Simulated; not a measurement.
# Pt(111) / 4.5 Å / 7 layers Ag(111) / 5.5 Å / Pt(111) under bias

How does Pt(111) / 4.5 Å / 7 layers Ag(111) / 5.5 Å / Pt(111) conduct as the bias rises, and where does the voltage fall?

Main program and level: unnamed code; plane-wave DFT, PBE, PAW files; density and current solved under bias between two reservoirs (Landauer), atoms on ideal sites.

## 1. Set-up

The cell holds 29 atoms: 22 Pt and 7 Ag. Cell: a = 2.773 Å, b = 2.773 Å, c = 84.652 Å, α = 90.0°, β = 90.0°, γ = 120.0°. It derives from Pt and Ag. Regions: left lead, 11 atoms (11 Pt); right lead, 11 atoms (11 Pt); film, 7 atoms (7 Ag). Vacuum lies along c.

## 2. With a voltage probe of 25 meV

The density is solved on a 8×8 mesh with one point along the slab's normal, since vacuum closes the cell; the transmission takes a finer 16×16 mesh, because tunnelling weighs small parts of the zone. The current is taken at 300 K, and the energy step of 0.036 eV resolves that Fermi function; the density is filled with the wider smearing of 0.1 eV, which the coarser mesh needs. The outer part of each lead acts as a reservoir. The middle film gets a voltage probe: a level width of 0.025 eV and a Fermi level of its own, at which no net current enters it.

Contents of input.yaml:

```yaml
crystal:
  lattice:
    - [2.7731313745, 0.0, 0.0]
    - [-1.3865656872, 2.4016022183, 0.0]
    - [0.0, 0.0, 84.6516743924]
  atoms:
    - { symbol: Pt, position: [0.0, 0.0, 0.0826918079] }
    - { symbol: Pt, position: [0.3333333333, 0.6666666667, 0.1094396815] }
    - { symbol: Pt, position: [0.6666666667, 0.3333333333, 0.1361875551] }
    - { symbol: Pt, position: [0.0, 0.0, 0.1629354287] }
    - { symbol: Pt, position: [0.3333333333, 0.6666666667, 0.1896833023] }
    - { symbol: Pt, position: [0.6666666667, 0.3333333333, 0.2164311759] }
    - { symbol: Pt, position: [0.0, 0.0, 0.2431790495] }
    - { symbol: Pt, position: [0.3333333333, 0.6666666667, 0.2699269231] }
    - { symbol: Pt, position: [0.6666666667, 0.3333333333, 0.2966747966] }
    - { symbol: Pt, position: [0.0, 0.0, 0.3234226702] }
    - { symbol: Pt, position: [0.3333333333, 0.6666666667, 0.3501705438] }
    - { symbol: Ag, position: [0.6666666667, 0.3333333333, 0.4033295632] }
    - { symbol: Ag, position: [0.0, 0.0, 0.4335841896] }
    - { symbol: Ag, position: [0.3333333333, 0.6666666667, 0.4638388159] }
    - { symbol: Ag, position: [0.6666666667, 0.3333333333, 0.4940934423] }
    - { symbol: Ag, position: [0.0, 0.0, 0.5243480687] }
    - { symbol: Ag, position: [0.3333333333, 0.6666666667, 0.554602695] }
    - { symbol: Ag, position: [0.6666666667, 0.3333333333, 0.5848573214] }
    - { symbol: Pt, position: [0.0, 0.0, 0.6498294562] }
    - { symbol: Pt, position: [0.3333333333, 0.6666666667, 0.6765773298] }
    - { symbol: Pt, position: [0.6666666667, 0.3333333333, 0.7033252034] }
    - { symbol: Pt, position: [0.0, 0.0, 0.7300730769] }
    - { symbol: Pt, position: [0.3333333333, 0.6666666667, 0.7568209505] }
    - { symbol: Pt, position: [0.6666666667, 0.3333333333, 0.7835688241] }
    - { symbol: Pt, position: [0.0, 0.0, 0.8103166977] }
    - { symbol: Pt, position: [0.3333333333, 0.6666666667, 0.8370645713] }
    - { symbol: Pt, position: [0.6666666667, 0.3333333333, 0.8638124449] }
    - { symbol: Pt, position: [0.0, 0.0, 0.8905603185] }
    - { symbol: Pt, position: [0.3333333333, 0.6666666667, 0.9173081921] }
kpoints:
  mp_grid: { grid: [8, 8, 1] }
hamiltonian:
  xc: pbe
scf:
  occupations: { method: fermi_dirac, width: 0.1 }
  max_iter: 80
output:
  current_voltage:
    leads: [[4, 5], [22, 23]]
    bias: [0.5]
    kmesh: [16, 16]
    de: 0.036
    electrode_ends: [10, 18]
    voltage_probe: { sites: [11, 17], broadening: 0.025 }
  write_potential: true
  write_density: true
  volumetric_format: npy
```

Command:

```console
dft run input.yaml --threads 4 --pin off --max-ram 15360MiB --backend cpu --events-out ev --progress --plain --runs-dir out
```

Numbers of over 12 decimals in the logs are rounded to 6 here.

The program printed:

```text
Engine: dft, x86_64-unknown-linux-gnu
Pseudopotentials: kind: paw
Pseudopotential: Pt, paw, valence charge 18, recommended cutoff 420 eV (normal), Pt.paw
Pseudopotential: Ag, paw, valence charge 19, recommended cutoff 420 eV (normal), Ag.paw
Functional definition: PBE
  parameter kappa = 0.804
  parameter beta = 0.066725
  exchange = pbe_x(kappa = kappa, mu = beta*pi^2/3)
  correlation = pbe_c(beta = beta)
Crystal: 29 atoms, lattice volume = 563.777 Å³
Basis set: ecut = 420 eV, 11095 PW (Γ)
Bands: 318, of which v1, the nominal top of the filled ones, is band 265 counted from 1 (264 counted from 0)
Symmetry: 6 space group operations
Space group: P3m1 (ITA 156), of the structure as read, at distance tolerance 8.3e-5 Å
k-points: 10 of 64 (time reversal used)
Non-local potential: Pt, projectors of the file, l = 0: 3, l = 1: 2, l = 2: 2, l = 3: 1
Non-local potential: Ag, projectors of the file, l = 0: 3, l = 1: 2, l = 2: 2, l = 3: 1
PAW form: soft (Blöchl's): semilocal exchange-correlation on the pseudo side does not see the compensation charge
PAW one-centre angular grid: Pt, 590 points (default); XC on 64 Gauss nodes
PAW one-centre angular grid: Ag, 590 points (default); XC on 64 Gauss nodes
Initial density: superposition of atomic densities (neutral atoms: chi_scale 0, normalization atom), corrected by the library's trained network
Initial wavefunctions: pseudopotential atomic-orbital guess
Functional: x = pbe(κ = 0.804, μ = 0.219515), c = pbe(β = 0.066725)
SCF iter   1: F=—  HF=-328637.587048 eV  |F-HF|=—  |Δ(HF+E_count)|=         —  Δρ=2.71e-2  dr2=1.37e3  ethr=1.77e-3  ⟨swp⟩=6.4  Hψ=11896  notcnv=0  defer=116
preconditioner: auto → LDOS  [metal: Δε(μ)=0.009 eV  Ē_g=8.921 eV  σ=0.100 eV  W_gap=0.02  n_scr=174 (ndim 8)  ℏωp=27.0 eV  f_vac=0.179  D(μ)=38.47/eV (n_scr^D=472)  β→1.0]
SCF iter   2: F=—  HF=-328636.901592 eV  |F-HF|=—  |Δ(HF+E_count)|=   6.85e-1  Δρ=1.14e-2  dr2=9.31e1  ethr=1.77e-3  ⟨swp⟩=1.9  Hψ=3703  notcnv=0  defer=195
SCF iter   3: F=—  HF=-328636.815847 eV  |F-HF|=—  |Δ(HF+E_count)|=   8.57e-2  Δρ=1.69e-3  dr2=1.22e0  ethr=1.77e-3  ⟨swp⟩=1.6  Hψ=2922  notcnv=0  defer=195
SCF iter   4: F=—  HF=-328636.812762 eV  |F-HF|=—  |Δ(HF+E_count)|=   3.08e-3  Δρ=5.51e-4  dr2=2.34e-2  ethr=2.32e-4  ⟨swp⟩=1.3  Hψ=3504  notcnv=0  defer=215
SCF iter   5: F=—  HF=-328636.811984 eV  |F-HF|=—  |Δ(HF+E_count)|=   7.78e-4  Δρ=2.17e-4  dr2=3.72e-3  ethr=4.43e-6  ⟨swp⟩=1.7  Hψ=3670  notcnv=0  defer=206
SCF iter   6: F=—  HF=-328636.812009 eV  |F-HF|=—  |Δ(HF+E_count)|=   2.54e-5  Δρ=8.57e-5  dr2=3.44e-4  ethr=7.03e-7  ⟨swp⟩=1.9  Hψ=3404  notcnv=0  defer=206
SCF iter   7: F=—  HF=-328636.812042 eV  |F-HF|=—  |Δ(HF+E_count)|=   3.24e-5  Δρ=3.43e-5  dr2=6.61e-5  ethr=6.50e-8  ⟨swp⟩=1.9  Hψ=3777  notcnv=0  defer=206
SCF iter   8: F=—  HF=-328636.813624 eV  |F-HF|=—  |Δ(HF+E_count)|=   1.58e-3  Δρ=1.62e-5  dr2=6.71e-6  ethr=1.25e-8  ⟨swp⟩=1.7  Hψ=3246  notcnv=0  defer=201
SCF iter   9: F=—  HF=-328636.813623 eV  |F-HF|=—  |Δ(HF+E_count)|=   1.44e-7  Δρ=6.29e-6  dr2=1.59e-6  ethr=1.27e-9  ⟨swp⟩=1.9  Hψ=3973  notcnv=0  defer=201
SCF iter  10: F=—  HF=-328636.813623 eV  |F-HF|=—  |Δ(HF+E_count)|=   1.62e-8  Δρ=2.83e-6  dr2=3.53e-7  ethr=3.01e-10  ⟨swp⟩=1.3  Hψ=3026  notcnv=0  defer=201
SCF iter  11: F=-328636.813623 eV  HF=-328636.813623 eV  |F-HF|=3.19e-8  |Δ(HF+E_count)|=   2.27e-9  Δρ=9.34e-7  dr2=3.23e-8  ethr=1.89e-11  ⟨swp⟩=13.0  Hψ=12937  notcnv=0
SCF 1 converged in 11 iterations: F = -328636.813623 eV  dr2 = 3.23e-8
  greatest PAW one-centre occupation: 1.000 electrons in one spin orbital (limit 2), on the Ag atom at site 14 (counted from 0), in its partial waves of l = 0
bias +0 V, iteration  1: dr2 1.51e-1 eV, mean Fermi level 16.3486 eV
bias +0 V, iteration  2: dr2 4.34e-3 eV, mean Fermi level 16.3464 eV
bias +0 V, iteration  3: dr2 2.49e-3 eV, mean Fermi level 16.3491 eV
bias +0 V, iteration  4: dr2 2.66e-4 eV, mean Fermi level 16.3486 eV
bias +0 V, iteration  5: dr2 6.91e-5 eV, mean Fermi level 16.3492 eV
bias +0 V, iteration  6: dr2 1.12e-5 eV, mean Fermi level 16.3489 eV
bias +0 V, iteration  7: dr2 2.50e-6 eV, mean Fermi level 16.3491 eV
bias +0 V, iteration  8: dr2 3.35e-7 eV, mean Fermi level 16.3489 eV
bias +0 V, iteration  9: dr2 6.68e-8 eV, mean Fermi level 16.3490 eV
transmission: 189 of 1890 steps passed
transmission: 378 of 1890 steps passed
[...]
transmission: 1890 of 1890 steps passed
bias +0.5 V, iteration  1: dr2 3.72e3 eV, mean Fermi level 16.3559 eV
bias +0.5 V, iteration  2: dr2 8.13e2 eV, mean Fermi level 16.3181 eV
bias +0.5 V, iteration  3: dr2 5.01e-1 eV, mean Fermi level 16.3040 eV
bias +0.5 V, iteration  4: dr2 8.20e-1 eV, mean Fermi level 16.3035 eV
bias +0.5 V, iteration  5: dr2 1.57e-2 eV, mean Fermi level 16.3039 eV
bias +0.5 V, iteration  6: dr2 2.60e-3 eV, mean Fermi level 16.3035 eV
bias +0.5 V, iteration  7: dr2 5.49e-5 eV, mean Fermi level 16.3036 eV
bias +0.5 V, iteration  8: dr2 5.04e-5 eV, mean Fermi level 16.3036 eV
bias +0.5 V, iteration  9: dr2 7.28e-6 eV, mean Fermi level 16.3036 eV
bias +0.5 V, iteration 10: dr2 5.47e-7 eV, mean Fermi level 16.3036 eV
bias +0.5 V, iteration 11: dr2 8.95e-8 eV, mean Fermi level 16.3036 eV
transmission: 192 of 1920 steps passed
transmission: 384 of 1920 steps passed
[...]
transmission: 1920 of 1920 steps passed
bias +0.5 V, iteration  1: dr2 7.52e-3 eV, mean Fermi level 16.3040 eV
bias +0.5 V, iteration  2: dr2 5.03e-4 eV, mean Fermi level 16.3041 eV
bias +0.5 V, iteration  3: dr2 1.22e-5 eV, mean Fermi level 16.3043 eV
bias +0.5 V, iteration  4: dr2 6.66e-7 eV, mean Fermi level 16.3043 eV
bias +0.5 V, iteration  5: dr2 3.60e-8 eV, mean Fermi level 16.3043 eV
transmission: 192 of 1920 steps passed
transmission: 384 of 1920 steps passed
[...]
transmission: 1920 of 1920 steps passed
bias +0.5 V, iteration  1: dr2 1.87e-3 eV, mean Fermi level 16.3041 eV
bias +0.5 V, iteration  2: dr2 1.48e-4 eV, mean Fermi level 16.3041 eV
bias +0.5 V, iteration  3: dr2 1.84e-6 eV, mean Fermi level 16.3039 eV
bias +0.5 V, iteration  4: dr2 2.00e-7 eV, mean Fermi level 16.3040 eV
bias +0.5 V, iteration  5: dr2 1.99e-8 eV, mean Fermi level 16.3040 eV
transmission: 192 of 1920 steps passed
transmission: 384 of 1920 steps passed
[...]
transmission: 1920 of 1920 steps passed
WARN: The output density's exchange-correlation potential varies sharply where the density is thin. Do not read a vacuum level from v_tot or v_xc, or from such a field of the output density. On a cell that repeats whose density bears no net charge and no dipole along the vacuum's axis use v_es (v_loc + v_h of the components); under efield.dipole_correction with no amplitude use v_es + v_field, which holds any externa [...]
SCF converged after 11 iterations
Free energy (F): -328636.813623 eV
Harris-Foulkes:  -328636.813623 eV  (|F-HF|=3.19e-8)
Internal energy: -328635.409196 eV  (E = F + TS)
E sigma→0 (E₀):  -328636.111410 eV
Entropy (-TS):   -1.404427 eV (-48.429 meV/atom)
Fermi energy:    16.344822 eV
--- Per-component energies (eV) ---
  E_band       = -7354.553140
  E_kinetic    = 17728.466973
  E_local      = -750907.823375  (includes V_loc(G=0)·N_el)
  E_nonlocal   = 4956.495110
  E_hartree    = 369203.474406
  E_xc         = -7055.935447
  E_vxc        = -8310.243783  (∫ρ·V_xc dr)
  E_paw        = -235302.677515  (= ΣΔE_a)
  E_vpaw       = -9228.461777  (= ΣTr[D̂ρ^β])
  E_aug_tail   = 0.006537  (compensation charges beyond the density's cutoff)
  E_ewald      = 272742.584115
  E_smearing   = -1.404427  (= −TS)
  E_closure    = 0.000000  (closes the sum)
  Σ components = -328636.813623   (vs F -328636.813623, Δ=0.00e0)
--- Band table (eV; the first three rows and the last of 10) ---
  k-point 0: bands = [... 261 lower, 15.1222, 15.1222, 15.1227, 15.1227, 15.1338, 15.2353, 15.4325, 15.4325, ... 49 higher]
  k-point 1: bands = [... 261 lower, 15.0001, 15.0003, 15.0130, 15.0289, 15.1859, 15.1862, 15.3277, 15.3413, ... 49 higher]
  k-point 2: bands = [... 261 lower, 15.2590, 15.3778, 15.3848, 15.3924, 15.3926, 15.5550, 15.5551, 15.8379, ... 49 higher]
  k-point 9: bands = [... 261 lower, 19.1238, 19.1845, 19.3542, 19.6207, 19.9662, 20.2707, 20.2710, 20.2733, ... 49 higher]
--- Current–voltage curve ---
  leads      : [4, 5] from 7.00 to 29.64 and [22, 23] from 55.01 to 77.65 Å, reservoirs outside 21.41 and 63.24
  electrodes : end at 29.64 and 55.01 Å
  density    : 334 bands, filled at a thermal energy of 1.000e-1 eV; current at 300 K
  bias (V)   current (A)   every other point   every other energy   edges, levels   drop (V)   electrons moved   misfit (meV)   iterations
        +0      0.0000e0            0.0000e0             0.0000e0        0.0000e0     +0.000            0.00e0           26.9   9
      +0.5     7.7134e-7           8.6811e-7            7.7593e-7       1.9319e-9     +0.497           5.59e-3           27.4   21
  At 0 V the conductance is 1.2621e-6 S, 1.8951e13 S/m².
```

Run time: 13 min. Hardware: 4 threads of Intel Xeon Platinum 8259CL at 2.50GHz (Skylake/Cascade Lake), shared host; peak memory 4.5 GiB; 37 min of CPU time.

The column dr2 measures how far the density is from self-consistency, as an energy; F and HF (Harris–Foulkes) agree once it is small.

Numbers from this step:

| Quantity | Value |
| --- | --- |
| free energy | -328636.8136 eV |
| energy at zero smearing | -328636.1114 eV |
| Fermi energy | 16.34 eV |
| conductance at 0 V | 1.90e13 S/m² |
| conductance at 0 V per cell | 0.01629 G₀ |
| current at 0.5 V | 7.71e-7 A |
| voltage drop at 0.5 V | 0.4972 V |
| cell area | 6.660 Å² |
| I/V at the lowest positive bias, per cell | 0.01991 G₀ |

Cell area 6.660 Å². Current through one cell, I against bias:

| bias (V) | current through one cell, I (μA) |
| --- | --- |
| 0.000 | 0 |
| 0.500 | 0.771 |

Curves for up to five of the biases; the window between the two Fermi levels is ±V/2. Table of transmission per spin, zone mean by energy, zero at the mean Fermi level; read off at these points:

| energy (eV) | 0 V | 0.5 V |
| --- | --- | --- |
| -0.540 | - | 0.00458 |
| -0.504 | - | 0.00676 |
| -0.468 | - | 0.00839 |
| -0.432 | - | 0.0118 |
| -0.396 | - | 0.0140 |
| -0.360 | - | 0.0161 |
| -0.324 | - | 0.0161 |
| -0.288 | 0.0179 | 0.0136 |
| -0.252 | 0.0178 | 0.0109 |
| -0.216 | 0.0195 | 0.0111 |
| -0.180 | 0.0194 | 0.0137 |
| -0.144 | 0.0179 | 0.0149 |
| -0.108 | 0.0144 | 0.0155 |
| -0.072 | 0.0122 | 0.0157 |
| -0.036 | 0.0118 | 0.0165 |
| 0.000 | 0.00908 | 0.0175 |
| 0.036 | 0.00798 | 0.0165 |
| 0.072 | 0.00866 | 0.0139 |
| 0.108 | 0.0114 | 0.0118 |
| 0.144 | 0.0148 | 0.0108 |
| 0.180 | 0.0181 | 0.0116 |
| 0.216 | 0.0189 | 0.00980 |
| 0.252 | 0.0168 | 0.00890 |
| 0.288 | 0.0145 | 0.0119 |
| 0.324 | - | 0.0164 |
| 0.360 | - | 0.0201 |
| 0.396 | - | 0.0212 |
| 0.432 | - | 0.0188 |
| 0.468 | - | 0.0162 |
| 0.504 | - | 0.0143 |
| 0.540 | - | 0.0140 |

Table of open channels of the leads at 0 V, zone mean by energy, zero at the Fermi level:

| energy (eV) | channels left | channels right |
| --- | --- | --- |
| -0.288 | 1.91 | 1.91 |
| -0.252 | 1.91 | 1.91 |
| -0.216 | 1.86 | 1.91 |
| -0.180 | 2 | 2 |
| -0.144 | 2.05 | 2.05 |
| -0.108 | 1.98 | 1.98 |
| -0.072 | 2 | 2 |
| -0.036 | 1.98 | 1.98 |
| 0.000 | 1.84 | 1.84 |
| 0.036 | 1.82 | 1.82 |
| 0.072 | 1.62 | 1.62 |
| 0.108 | 1.35 | 1.35 |
| 0.144 | 1.30 | 1.30 |
| 0.180 | 1.23 | 1.23 |
| 0.216 | 1.16 | 1.16 |
| 0.252 | 1.09 | 1.07 |
| 0.288 | 1.07 | 1.07 |

The Hartree potential energy less that at 0 V, planar mean, 0.5 V by z:

z (Å), Hartree potential energy less that at 0 V, planar mean, 0.5 V (eV) and a bar from the least value:
```
        5      0.180 #############################
       10      0.205 ##############################
       15      0.204 ##############################
       20      0.203 ##############################
       25      0.205 ##############################
       30      0.204 ##############################
       35      0.148 ###########################
       40      0.151 ###########################
       45      0.153 ###########################
       50      0.142 ##########################
       55     -0.294 
       60     -0.294 
       65     -0.293 
       70     -0.294 
       75     -0.295 
       80     -0.260 ##
```

The biased cycles converged, and the potential of a lead differs from one period to the next by at most 27 meV, within some hundredths of an eV as wanted.

By hand: at 0.5 V the transmission averages 0.0138 per spin between −V/2 and V/2, so I ≈ G0 T V = 7.748×10⁻⁵ S × 0.0138 × 0.5 V = 5.3e-7 A, against 7.7e-7 A from the program's sum. The listed transmission is the coherent part alone; the rest of the current passes by way of the voltage probe.

[end of part 1 of 2]

[Logs are printed without paths, hosts, clocks, repeated set-up lines and the standing remarks that a program may print on its own settings, such as how far it seeks lower states.]

[Hosts, paths, dates, database ids (printed as entryN), source tags and the programs' standing remarks are cut or masked in the printed files.]
